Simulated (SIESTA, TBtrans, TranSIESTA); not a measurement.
# Green-function transport: 5 Os atoms in a W chain, part 2 of 6

Wanted: T(E) and the current-voltage curve of 5 Os atoms in a W chain. The current runs along the third cell vector; the first and last atoms are layers of the leads.

SIESTA 5.4.2, TranSIESTA 5.4.2 and TBtrans 5.4.2; PBEsol, numerical atomic orbitals (DZP), PseudoDojo norm-conserving files converted to PSML; Green functions with half-infinite leads (the session's first sound run).

So far. Step 2 (One principal layer of the lead): SIESTA lists orbital radii in bohr. The longest on the lead's atoms, 6.66 bohr, is 3.52 Å, so two such orbitals overlap up to 7.04 Å; the nearest atoms of layers two apart are 11.25 Å apart. The projectors of the pseudopotentials let the Hamiltonian reach a little farther than the overlap.

## Step 3: The junction at zero bias

This step: PBEsol, numerical atomic orbitals (DZP), PseudoDojo norm-conserving files converted to PSML; open system by non-equilibrium Green functions (TranSIESTA 5.4.2).

Now the junction itself. A periodic cycle gives a start, then the density is found from Green functions with open boundaries, summed on a complex contour that starts below the deepest valence shell.

DEV.fdf reads:

```
SystemLabel DEV
NumberOfAtoms 17
NumberOfSpecies 2
%block ChemicalSpeciesLabel
  1 74 W
  2 76 Os
%endblock ChemicalSpeciesLabel
LatticeConstant 1.0 Ang
%block LatticeVectors
  9.000000 0.000000 0.000000
  0.000000 9.000000 0.000000
  0.000000 0.000000 38.371200
%endblock LatticeVectors
AtomicCoordinatesFormat Ang
%block AtomicCoordinatesAndAtomicSpecies
  4.500000 4.500000 1.125000 1
  4.500000 4.500000 3.375000 1
  4.500000 4.500000 5.625000 1
  4.500000 4.500000 7.875000 1
  4.500000 4.500000 10.125000 1
  4.500000 4.500000 12.375000 1
  4.500000 4.500000 14.625600 2
  4.500000 4.500000 16.905600 2
  4.500000 4.500000 19.185600 2
  4.500000 4.500000 21.465600 2
  4.500000 4.500000 23.745600 2
  4.500000 4.500000 25.996200 1
  4.500000 4.500000 28.246200 1
  4.500000 4.500000 30.496200 1
  4.500000 4.500000 32.746200 1
  4.500000 4.500000 34.996200 1
  4.500000 4.500000 37.246200 1
%endblock AtomicCoordinatesAndAtomicSpecies
XC.Functional GGA
XC.Authors PBEsol
PAO.BasisSize DZP
PAO.EnergyShift 0.01 Ry
PAO.SplitNorm 0.15
Mesh.Cutoff 300 Ry
ElectronicTemperature 300 K
Spin non-polarized
MaxSCFIterations 200
SCF.MustConverge true
SCF.DM.Tolerance 0.002
SCF.H.Tolerance 0.03 eV
TS.SCF.DM.Tolerance 0.0001
TS.SCF.H.Tolerance 2.205e-04 Ry
SCF.Mixer.Method Pulay
SCF.Mixer.Weight 0.1
SCF.Mixer.History 10
WriteMullikenPop 1
%block kgrid.MonkhorstPack
  1 0 0 0.0
  0 1 0 0.0
  0 0 4 0.0
%endblock kgrid.MonkhorstPack
%block TS.Elecs
  Left
  Right
%endblock TS.Elecs
%block TS.Elec.Left
  HS ELEC.TSHS
  DM-init bulk
  chemical-potential Left
  semi-inf-direction -A3
  electrode-position 1
  bulk true
  Eta 0.0001 eV
  Out-of-core true
  tbt.Out-of-core false
%endblock TS.Elec.Left
%block TS.Elec.Right
  HS ELEC.TSHS
  DM-init bulk
  chemical-potential Right
  semi-inf-direction +A3
  electrode-position end -1
  bulk true
  Eta 0.0001 eV
  Out-of-core true
  tbt.Out-of-core false
%endblock TS.Elec.Right
%block TS.ChemPots
  Left
  Right
%endblock TS.ChemPots
%block TS.ChemPot.Left
  mu V/2
  contour.eq
    begin
      C-Left
      T-Left
    end
%endblock TS.ChemPot.Left
%block TS.Contour.C-Left
  part circle
  from -110.0 eV + V/2 to -10 kT + V/2
  points 40
  method g-legendre
%endblock TS.Contour.C-Left
%block TS.Contour.T-Left
  part tail
  from prev to inf
  points 10
  method g-fermi
%endblock TS.Contour.T-Left
%block TS.ChemPot.Right
  mu -V/2
  contour.eq
    begin
      C-Right
      T-Right
    end
%endblock TS.ChemPot.Right
%block TS.Contour.C-Right
  part circle
  from -110.0 eV - V/2 to -10 kT - V/2
  points 40
  method g-legendre
%endblock TS.Contour.C-Right
%block TS.Contour.T-Right
  part tail
  from prev to inf
  points 10
  method g-fermi
%endblock TS.Contour.T-Right
TS.Elecs.Neglect.Principal true
TS.Contours.Eq.Pole 2.5 eV
%block TS.Contours.nEq
  neq
%endblock TS.Contours.nEq
%block TS.Contour.nEq.neq
  part line
  from -|V|/2 - 5 kT to |V|/2 + 5 kT
  delta 0.02 eV
  method mid-rule
%endblock TS.Contour.nEq.neq
SaveElectrostaticPotential true
DM.UseSaveDM true
SolutionMethod transiesta
TS.Voltage 0 eV
TS.SCF.dQ.Converge false
TS.Contours.nEq.Eta 0.005 eV
```

On the command line:

```console
$ OMP_NUM_THREADS=1 mpirun -n 4 siesta DEV.fdf > main.scf0.out
```

What it wrote:

```text
[set-up: chosen lines alone; mixer, timer, moment and ruler lines and repeats of a warning are left out throughout]
                           *  WELCOME TO SIESTA  *
reinit: Reading from file DEV.fdf
reinit: System Label: DEV
Semicore shell(s) with  8 electrons included in the valence for W
Semicore shell(s) with  8 electrons included in the valence for Os
# WARNING: This information might be incomplete!
siesta: System type = chain
initatomlists: Number of atoms, orbitals, and projectors:     17   323   544
redata: Spin configuration                          = none
redata: Mesh Cutoff                                 =   300.0000 Ry
redata: Max. number of SCF Iter                     =      200
Total number of electrons:   248.000000
siesta: k-grid: Number of k-points = 3
ts: Voltage                                         =    0.0000 Volts
ts: Electronic temperature                          =  300.000000 K
ts: Solution method                                 =    BTD
ts:           >> Electrodes <<
ts: >> Left
ts:   Semi-infinite direction for electrode         = negative wrt. E3
ts:   Chemical shift                                =    0.000000 eV
ts:   Electronic temperature                        =  300.000000 K
ts:   Bulk H, S in electrode region                 =    T
ts: >> Right
ts:   Semi-infinite direction for electrode         = positive wrt. E3
ts:   Chemical shift                                =    0.000000 eV
ts:   Electronic temperature                        =  300.000000 K
ts:   Bulk H, S in electrode region                 =    T
ts:            >> Residual contour <<
ts:    Number of poles                              =   16
ts:          >> Equilibrium contour <<
 Left principal cell is perfect!
 Right principal cell is perfect!
Attempting to read DM, EDM from TSDE file... Failed...
Attempting to read DM from file... Failed...
transiesta: Initialization run using siesta
InitMesh: MESH = 96 x 96 x 400 = 3686400
InitMesh: Mesh cutoff (required, used) =   300.000   300.339 Ry
[...]
iscf     Eharris(eV)        E_KS(eV)     FreeEng(eV)     dDmax    Ef(eV) dHmax(eV)
   scf:    1   -38282.439584   -38370.905790   -38370.976638  1.066737 -2.374038 14.307893
   scf:    2   -36626.069948   -37843.767442   -37843.819450  1.247736 -2.038710149.926142
   scf:    3   -38562.275688   -38316.233266   -38316.292105  0.495552 -2.497660 57.104910
   scf:    4   -38387.244328   -38369.943764   -38370.031592  0.495923 -2.618627 31.040693
   scf:    5   -38377.841457   -38374.708340   -38374.807147  0.124062 -2.781451 32.163881
   scf:    6   -38396.560518   -38391.588540   -38391.682534  0.296023 -3.312084  9.270067
   scf:    7   -38394.594589   -38394.482179   -38394.572081  0.179594 -3.623361  2.176129
   scf:    8   -38394.594473   -38394.658582   -38394.742176  0.042952 -3.745877  0.529172
   scf:    9   -38394.686807   -38394.692084   -38394.775118  0.015495 -3.733179  0.541576
   scf:   10   -38394.721958   -38394.709456   -38394.791189  0.008490 -3.743566  0.603550
   scf:   11   -38394.760357   -38394.751734   -38394.827972  0.038807 -3.757591  0.371058
   scf:   12   -38394.757271   -38394.755975   -38394.832111  0.005176 -3.755448  0.272840
   scf:   13   -38394.755633   -38394.756925   -38394.833017  0.002616 -3.754836  0.201349
   scf:   14   -38394.757808   -38394.757998   -38394.833791  0.002921 -3.750303  0.122065
   scf:   15   -38394.759625   -38394.759172   -38394.834834  0.004267 -3.749317  0.097054
   scf:   16   -38394.761181   -38394.760326   -38394.835330  0.002236 -3.746085  0.100976
   scf:   17   -38394.760520   -38394.760555   -38394.835533  0.001853 -3.743728  0.062735
   scf:   18   -38394.760093   -38394.760464   -38394.835544  0.001603 -3.742237  0.045431
   scf:   19   -38394.760599   -38394.760577   -38394.835623  0.000710 -3.742714  0.013298
SCF Convergence by DM+H criterion
max |DM_out - DM_in|         :     0.0007098267
max |H_out - H_in|      (eV) :     0.0132977097
SCF cycle converged after 19 iterations
[...]
*  WELCOME TO TRANSIESTA  *
[...]
transiesta: Initializing bulk DM in electrodes.
[...]
transiesta: Charge distribution, target =    248.00000
Total charge                  [Q]  :    248.01181
Device                        [D]  :    134.58851
Left                          [E1] :    54.55417
Left                 / device [C1] :     1.43456
Right                         [E2] :    54.55417
Right                / device [C2] :     1.43457
Other                         [O]  :      1.44583
Excess charge                [dQ]  :  1.18135E-02
ts-q:         D        E1        C1        E2        C2         dQ
ts-q:   134.855    54.554     1.448    54.554     1.447  0.303E+00
[...]
iscf     Eharris(eV)        E_KS(eV)     FreeEng(eV)     dDmax    Ef(eV) dHmax(eV)
ts-scf:    1   -45618.859575   -45615.904249   -45615.904249  0.016647 -3.742714  1.594990
ts-q:   132.259    54.554     1.385    54.554     1.381 -0.242E+01
ts-scf:    2   -45543.057199   -45592.033141   -45592.033141  0.157172 -3.742714 17.073686
ts-q:   134.625    54.554     1.427    54.554     1.429  0.357E-01
ts-scf:    3   -45623.874689   -45612.565649   -45612.565649  0.145926 -3.742714  1.898405
ts-q:   134.617    54.554     1.434    54.554     1.436  0.410E-01
ts-scf:    4   -45613.924581   -45613.298113   -45613.298113  0.029964 -3.742714  0.456571
ts-q:   134.618    54.554     1.436    54.554     1.435  0.435E-01
ts-scf:    5   -45613.370698   -45613.339389   -45613.339389  0.004934 -3.742714  0.221031
ts-q:   134.613    54.554     1.436    54.554     1.436  0.387E-01
ts-scf:    6   -45613.190539   -45613.265465   -45613.265465  0.003789 -3.742714  0.160515
ts-q:   134.607    54.554     1.436    54.554     1.436  0.327E-01
ts-scf:    7   -45612.992585   -45613.129001   -45613.129001  0.002287 -3.742714  0.153218
ts-q:   134.605    54.554     1.436    54.554     1.436  0.310E-01
ts-scf:    8   -45613.060072   -45613.094594   -45613.094594  0.001754 -3.742714  0.106116
ts-q:   134.601    54.554     1.437    54.554     1.437  0.284E-01
ts-scf:    9   -45612.998108   -45613.046349   -45613.046349  0.001421 -3.742714  0.071100
ts-q:   134.600    54.554     1.439    54.554     1.439  0.313E-01
ts-scf:   10   -45613.157735   -45613.102212   -45613.102212  0.002117 -3.742714  0.033676
ts-q:   134.594    54.554     1.438    54.554     1.438  0.245E-01
ts-scf:   11   -45612.883834   -45612.992853   -45612.992853  0.001294 -3.742714  0.034924
ts-q:   134.596    54.554     1.439    54.554     1.438  0.271E-01
ts-scf:   12   -45613.143912   -45613.068524   -45613.068524  0.001379 -3.742714  0.019988
ts-q:   134.593    54.554     1.438    54.554     1.438  0.232E-01
ts-scf:   13   -45612.979908   -45613.024116   -45613.024116  0.000541 -3.742714  0.014887
ts-q:   134.593    54.554     1.438    54.554     1.438  0.236E-01
ts-scf:   14   -45613.027857   -45613.026000   -45613.026000  0.000139 -3.742714  0.006922
ts-q:   134.594    54.554     1.438    54.554     1.438  0.241E-01
ts-scf:   15   -45613.036813   -45613.031423   -45613.031423  0.000123 -3.742714  0.009593
ts-q:   134.594    54.554     1.438    54.554     1.438  0.245E-01
ts-scf:   16   -45613.036304   -45613.033874   -45613.033874  0.000087 -3.742714  0.001919
SCF Convergence by DM+H criterion
max |DM_out - DM_in|         :     0.0000874956
max |H_out - H_in|      (eV) :     0.0019187045
     Q(TS) - Q(dev)          :     0.0244794553
SCF cycle converged after 16 iterations
[...]
siesta: E_KS(eV) =           -38395.0193
[...]
Max    1.307189    constrained
[...]
Max    1.307189    constrained
[...]
transiesta: Charge distribution, target =    248.00000
Total charge                  [Q]  :    248.02448
Device                        [D]  :    134.59385
Left                          [E1] :    54.55417
Left                 / device [C1] :     1.43822
Right                         [E2] :    54.55417
Right                / device [C2] :     1.43823
Other                         [O]  :      1.44583
Excess charge                [dQ]  :  2.44795E-02
[...]
siesta: Final energy (eV):
siesta:  Band Struct. =   -7861.469605
siesta:       Kinetic =   10573.798409
siesta:       Hartree =   27673.878971
siesta:         Edftu =       0.000000
siesta:       Eso     =       0.000000
siesta:    Ext. field =       0.000000
siesta:         Exch. =   -7562.080872
siesta:         Corr. =    -560.410580
siesta:     Bulk bias =       0.000000
siesta:   Exch.-corr. =   -8122.491452
siesta:  Ion-electron =  -68191.899512
siesta:       Ion-ion =    -328.305719
siesta:       Ekinion =       0.000000
siesta: D3 dispersion =       0.000000
siesta:         Total =  -38395.019303
ts:         E-dN  =       0.000000
ts:     Band Stru =   -4371.318891
ts:       Kinetic =    6095.793695
ts:      Ion-elec =  -70931.909370
ts:         Total =  -45613.033874
siesta:         Fermi =      -3.742714
siesta: Atomic forces (eV/Ang):
siesta:      1    0.000000    0.000000    0.019500
siesta:      2   -0.000000    0.000000   -0.028195
siesta:      3   -0.000000   -0.000000    0.048335
siesta:      4   -0.000000   -0.000000   -0.224552
siesta:      5    0.000000    0.000000    0.199407
siesta:      6    0.000000    0.000000    0.960435
siesta:      7    0.000000    0.000000   -0.476595
siesta:      8    0.000000   -0.000000    1.307189
siesta:      9    0.000000   -0.000000   -0.000235
siesta:     10   -0.000000    0.000000   -1.306771
siesta:     11   -0.000000   -0.000000    0.476654
siesta:     12   -0.000000   -0.000000   -0.961245
siesta:     13    0.000000    0.000000   -0.199206
siesta:     14    0.000000    0.000000    0.224531
siesta:     15   -0.000000    0.000000   -0.048201
siesta:     16   -0.000000   -0.000000    0.028328
siesta:     17   -0.000000    0.000000   -0.019380
siesta: ----------------------------------------
siesta:    Tot   -0.000000    0.000000    0.000000
[...]
WARNING: BASIS_ENTHALPY and BASIS_HARRIS_ENTHALPY files are deprecated. They will be removed in future releases.
[...]
Mulliken Atomic Populations:
Atom #   charge [q] valence [e]  Species
     1    -0.000000   14.000000  W
     2    -0.000000   14.000000  W
     3    -0.000426   14.000426  W
     4     0.004230   13.995770  W
     5    -0.030378   14.030378  W
     6     0.066645   13.933355  W
     7    -0.050730   16.050730  Os
     8    -0.003079   16.003079  Os
     9     0.003041   15.996959  Os
    10    -0.003142   16.003142  Os
    11    -0.050606   16.050606  Os
    12     0.066600   13.933400  W
    13    -0.030432   14.030432  W
    14     0.004224   13.995776  W
    15    -0.000426   14.000426  W
    16     0.000000   14.000000  W
    17     0.000000   14.000000  W
--------------------
 Total    -0.024479
[...]
dhscf: Vacuum level (max, mean) =    0.575229    0.170611 eV
[...]
Job completed
Job completed
```

Run time: 41 s. Hardware: 4 MPI ranks of Arm Neoverse V1, shared host; peak memory 1.2 GiB.

Numbers from this step:

```yaml
orbitals: 323
excess_charge_of_the_open_region: 0.0245 e
```

The open region is not held to a fixed charge; it ends 0.025 electron over neutrality, which is small. The largest force on an atom between the electrode layers and over 3 Å from them is 1.3 eV/Å, so this geometry lies well off its minimum at this level.

(Part 2 of 6 ends here.)

[Logs are printed without paths, hosts, clocks, repeated set-up lines and the standing remarks that a program may print on its own settings, such as how far it seeks lower states.]

[Hosts, paths, dates, database ids (printed as entryN), source tags and the programs' standing remarks are cut or masked in the printed files.]

[The hand estimate by Mott's formula is printed only where it lies within 25 % of the full integral.]
